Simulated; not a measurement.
# Simulated STM of Ti2CO2 MXene, 2 layers, AB, part 4 of 4

Wanted: filled- and empty-state images of Ti2CO2 MXene, 2 layers, AB.

Plane-wave DFT, PBE-D3(BJ), built-in PAW (the session's first sound run).

So far. Step 4 (Another functional: hamiltonian.xc = "lda"): The gap is 0.21 eV. Step 5 (Another functional: hamiltonian.xc = "rpbe"): The gap is 0.30 eV.

### 7. Varying the input: efield.amplitude = 0.05

Level of this step: plane-wave DFT, PBE-D3(BJ), built-in PAW; Tersoff-Hamann images.

Another changed input: it repeats the earlier run that gave the images with efield.amplitude to 0.05; its output block differs too.

input.yaml reads:

```yaml
crystal:
  lattice:
    - [3.0086599961, 0.0, 0.0]
    - [-1.5043299981, 2.605575988, 0.0]
    - [0.0, 0.0, 28.7522606864]
  atoms:
    - { symbol: O, position: [0.3333333333, 0.6666666667, 0.2956289279] }
    - { symbol: Ti, position: [0.6666666667, 0.3333333333, 0.3274398063] }
    - { symbol: C, position: [0.0, 0.0, 0.3727026464] }
    - { symbol: Ti, position: [0.3333333333, 0.6666666667, 0.4179643128] }
    - { symbol: O, position: [0.6666666667, 0.3333333333, 0.4496263729] }
    - { symbol: O, position: [0.6666666667, 0.3333333333, 0.5503736271] }
    - { symbol: Ti, position: [0.0, 0.0, 0.5820356872] }
    - { symbol: C, position: [0.3333333333, 0.6666666667, 0.6272973536] }
    - { symbol: Ti, position: [0.6666666667, 0.3333333333, 0.6725601937] }
    - { symbol: O, position: [0.0, 0.0, 0.7043710721] }
kpoints:
  mp_grid: { grid: [24, 24, 1] }
hamiltonian:
  xc: pbe
  dispersion: d3bj
scf:
  occupations: { method: fermi_dirac, width: 0.05 }
  convergence: { dr2_threshold: 1.0e-09 }
  n_extra_bands: 18
efield:
  axis: 3
  dipole_correction: true
  ramp_position: 0.97
  ramp_width: 0.06
  amplitude: 0.05
output:
  band_densities: [{ e_range: [-2.0, 0] }, { e_range: [0, 2.0] }]
  write_potential: true
  write_density: true
  volumetric_format: npy
```

Launch:

```sh
$ dft run input.yaml --threads 4 --pin off --max-ram 6144MiB --backend cpu --events-out ev --progress --plain --runs-dir out
```

Numbers of over 12 decimals in the logs are rounded to 6 here.

The program printed:

```text
[...]
Crystal: 10 atoms, lattice volume = 225.397 Å³
Basis set: ecut = 420 eV, 4249 PW (Γ)
Bands: 58, of which v1, the nominal top of the filled ones, is band 40 counted from 1 (39 counted from 0)
Symmetry: 6 space group operations
k-points: 61 of 576 (time reversal used)
[...]
SCF iter   1: F=—  HF=-12797.697755 eV  |F-HF|=—  |Δ(HF+E_count)|=         —  Δρ=1.50e-1  dr2=6.10e1  ethr=3.10e-3  p=0.030 e·Å  D=2.40e-2 V/Å  ΔV_dip=-0.69 eV  dr2_dipole=3.15e-4  V_vac-E_F(+/−)=10.07/9.44 eV  ⟨swp⟩=7.1  Hψ=15236  notcnv=0  defer=208
[...]
SCF iter  20: F=-12783.382730 eV  HF=-12783.382730 eV  |F-HF|=4.91e-11  |Δ(HF+E_count)|=  9.64e-11  Δρ=2.70e-7  dr2=9.25e-11  ethr=1.25e-12  p=0.025 e·Å  D=2.04e-2 V/Å  ΔV_dip=-0.59 eV  dr2_dipole=5.90e-17  V_vac-E_F(+/−)=6.10/5.37 eV  ⟨swp⟩=1.4  Hψ=7767  notcnv=0
SCF 1 converged in 20 iterations: F = -12783.382730 eV  dr2 = 9.25e-11
[...]
SCF converged after 20 iterations
Free energy (F): -12783.382730 eV
[...]
Internal energy: -12783.381717 eV  (E = F + TS)
E sigma→0 (E₀):  -12783.382224 eV
Entropy (-TS):   -0.001013 eV (-0.101 meV/atom)
Fermi energy:    2.604648 eV
Dipole field:    D = 0.020414 V/Å  (p = 0.025428 e·Å, saw-weighted, corrected)
Work function:   not extracted (applied field tilts the vacuum); planar V_es + V_field profile in the machine report
[...]
--- Band table (eV; the first three rows and the last of 61) ---
  k-point 0: bands = [... 36 lower, 2.4809, 2.4809, 2.5352, 2.5352, 3.1504, 3.1504, 3.2026, 3.2026, ... 14 higher]
  k-point 1: bands = [... 36 lower, 2.2255, 2.2795, 2.3126, 2.3663, 3.2735, 3.3202, 3.3258, 3.3727, ... 14 higher]
  k-point 2: bands = [... 36 lower, 1.7330, 1.7841, 2.0112, 2.0644, 3.3392, 3.3927, 3.6053, 3.6581, ... 14 higher]
  k-point 60: bands = [... 36 lower, -0.5187, -0.3908, -0.3307, -0.1673, 3.6768, 3.7292, 4.1019, 4.1102, ... 14 higher]
--- Band densities, each state counted as filled ---
  window                                       electrons  max residual (eV)  cut levels
  e_range: [-2, 0]                              4.510417             3.8e-6           0
  e_range: [0, 2]                              12.513889             4.9e-4           0
```

It took 76 s on 4 threads of Arm Neoverse N1, shared host; peak memory 1.1 GiB; 5 min of CPU time.

Numbers from this step:

```
energy at zero smearing : -12783.3822 eV
dipole along the normal : 0.02543 e·Å
decay constant at -2 V  : 1.399 Å⁻¹
decay constant at +2 V  : 1.209 Å⁻¹
```

Tip height over the top atom over a1 and a2. Constant current at the density 2.258e-06 e/Å^3, sample bias -2 V.

Values in Å, 12 rows by 16 columns, each cell a mean:
```
3.55 3.55 3.54 3.53 3.51 3.50 3.49 3.48 3.48 3.49 3.50 3.51 3.53 3.54 3.55 3.55
3.54 3.53 3.52 3.51 3.50 3.49 3.48 3.48 3.49 3.49 3.51 3.52 3.53 3.54 3.54 3.54
3.52 3.52 3.51 3.50 3.49 3.48 3.48 3.48 3.49 3.50 3.51 3.52 3.52 3.53 3.53 3.53
3.50 3.50 3.49 3.48 3.48 3.48 3.48 3.48 3.49 3.49 3.50 3.51 3.51 3.51 3.51 3.51
3.49 3.48 3.48 3.48 3.48 3.48 3.48 3.48 3.48 3.49 3.49 3.49 3.49 3.49 3.49 3.49
3.48 3.48 3.48 3.48 3.48 3.48 3.48 3.48 3.48 3.48 3.47 3.47 3.47 3.47 3.47 3.48
3.48 3.49 3.49 3.49 3.49 3.49 3.49 3.48 3.47 3.47 3.46 3.46 3.46 3.46 3.47 3.47
3.50 3.50 3.51 3.51 3.51 3.50 3.49 3.48 3.47 3.46 3.45 3.45 3.46 3.47 3.48 3.49
3.52 3.52 3.53 3.52 3.52 3.51 3.49 3.48 3.47 3.46 3.46 3.46 3.47 3.48 3.49 3.51
3.54 3.54 3.54 3.53 3.52 3.51 3.49 3.48 3.47 3.46 3.46 3.47 3.49 3.50 3.52 3.53
3.55 3.55 3.55 3.54 3.52 3.51 3.49 3.48 3.47 3.47 3.48 3.49 3.50 3.52 3.53 3.54
3.55 3.55 3.54 3.53 3.52 3.51 3.49 3.48 3.48 3.48 3.49 3.50 3.52 3.53 3.55 3.55
```
Columns: a1 from 0 to 0.958; rows upwards: a2 from 0 to 0.958.

Tip height over the top atom over a1 and a2. Constant current at the density 5.968e-06 e/Å^3, sample bias +2 V.

Ten even steps from '_' (3.481 Å) to '@' (3.523 Å):
```
@@@@@@%%##**++====----::::----====++**##%%@@@@@@
@@@@%%####**++====----------====++**####%%@@@@@@
%%%%####**++++====--------====++++**####%%%%@@@@
%%####**++++======------======++++**####%%%%%%%%
##****++++======--------======++++****##########
**++++++========------========++++++************
++============--------============++++++++++++++
==========--------------========================
------------------------------------------------
------------------------------::::::::::::::::::
::::--------====--------::::::::::........::::::
::::----==========----::::::..................::
::----============----::::....____________....::
----==============----::....______________....::
--====++++++++====--::::..________________..::::
====++++++++++====--::::..______________..::::--
++++********++++==--::....____________....::--==
****######****++==--::....__________....::--==++
############**++==--::....________....::--==++**
%%%%%%%%%%##**++==--::....______....::--==++**##
%%@@@@%%%%##**++==--::::........::::--==++**##%%
@@@@@@@@%%##**++==--::::......::::--==++**##%%@@
@@@@@@@@%%##**++==--::::::::::::--==++**##%%@@@@
@@@@@@%%%%##**++==----::::::----==++**##%%%%@@@@
```
Columns: a1 from 0 to 0.958; rows upwards: a2 from 0 to 0.958.

| quantity | this run | earlier run | difference |
| --- | --- | --- | --- |
| dipole along the normal (e·Å) | 0.02543 | 1.07e-6 | 0.025 |
| decay constant at -2 V (Å⁻¹) | 1.399 | 1.374 | 0.025 |
| corrugation at -2 V, setpoint from 3.5 Å (Å) | 0.1027 | 0.09542 | 0.0072 |
| decay constant at +2 V (Å⁻¹) | 1.209 | 1.157 | 0.052 |
| corrugation at +2 V, setpoint from 3.5 Å (Å) | 0.04175 | 0.04049 | 0.0013 |

The applied field differs between the two, so the dipoles differ in any case.

Besides the dipole, what moves beyond 0.01 in its unit (for the dipole 0.5 % and 5e-5 e·Å, for corrugations under 0.1 Å a tenth of their size): decay constant at +2 V (+0.0523 Å⁻¹) and decay constant at -2 V (+0.0249 Å⁻¹).

### 8. Summary of results

```
filled states, sample bias -0.8 V, setpoint the mean density at 3.5 Å : corrugation 0.033 Å, highest over Ti
filled states, sample bias -2 V, setpoint the mean density at 3.5 Å   : corrugation 0.095 Å, highest over O
filled states, sample bias -3 V, setpoint the mean density at 3.5 Å   : corrugation 0.14 Å, highest over O
empty states, sample bias +0.8 V, setpoint the mean density at 3.5 Å  : corrugation 0.15 Å, highest over O
empty states, sample bias +2 V, setpoint the mean density at 3.5 Å    : corrugation 0.040 Å, highest over O
empty states, sample bias +3 V, setpoint the mean density at 3.5 Å    : corrugation 0.084 Å, highest over O
```

In words: The bright spots lie over Ti or, by bias and height, over O in the filled states and over O in the empty states, with corrugations from 0.033 to 0.15 Å. Between 3 and 5 Å the density falls as exp(−2κz) with κ from 1.13 to 1.44 Å⁻¹, so the current drops by a factor of 9.5 to 18 per ångström. Biases count from the Fermi level of the run, which lies in the gap, so windows that don't reach a band edge give no image. The Tersoff-Hamann model takes an s-wave tip and leaves out forces between tip and sample. The MXene's terminations sit over the metal atoms of its far layer; the site over carbon or nitrogen, which some compounds prefer, was not run.

[Logs are printed without paths, hosts, clocks, repeated set-up lines and the standing remarks that a program may print on its own settings, such as how far it seeks lower states.]

[Hosts, paths, dates, database ids (printed as entryN), source tags and the programs' standing remarks are cut or masked in the printed files.]
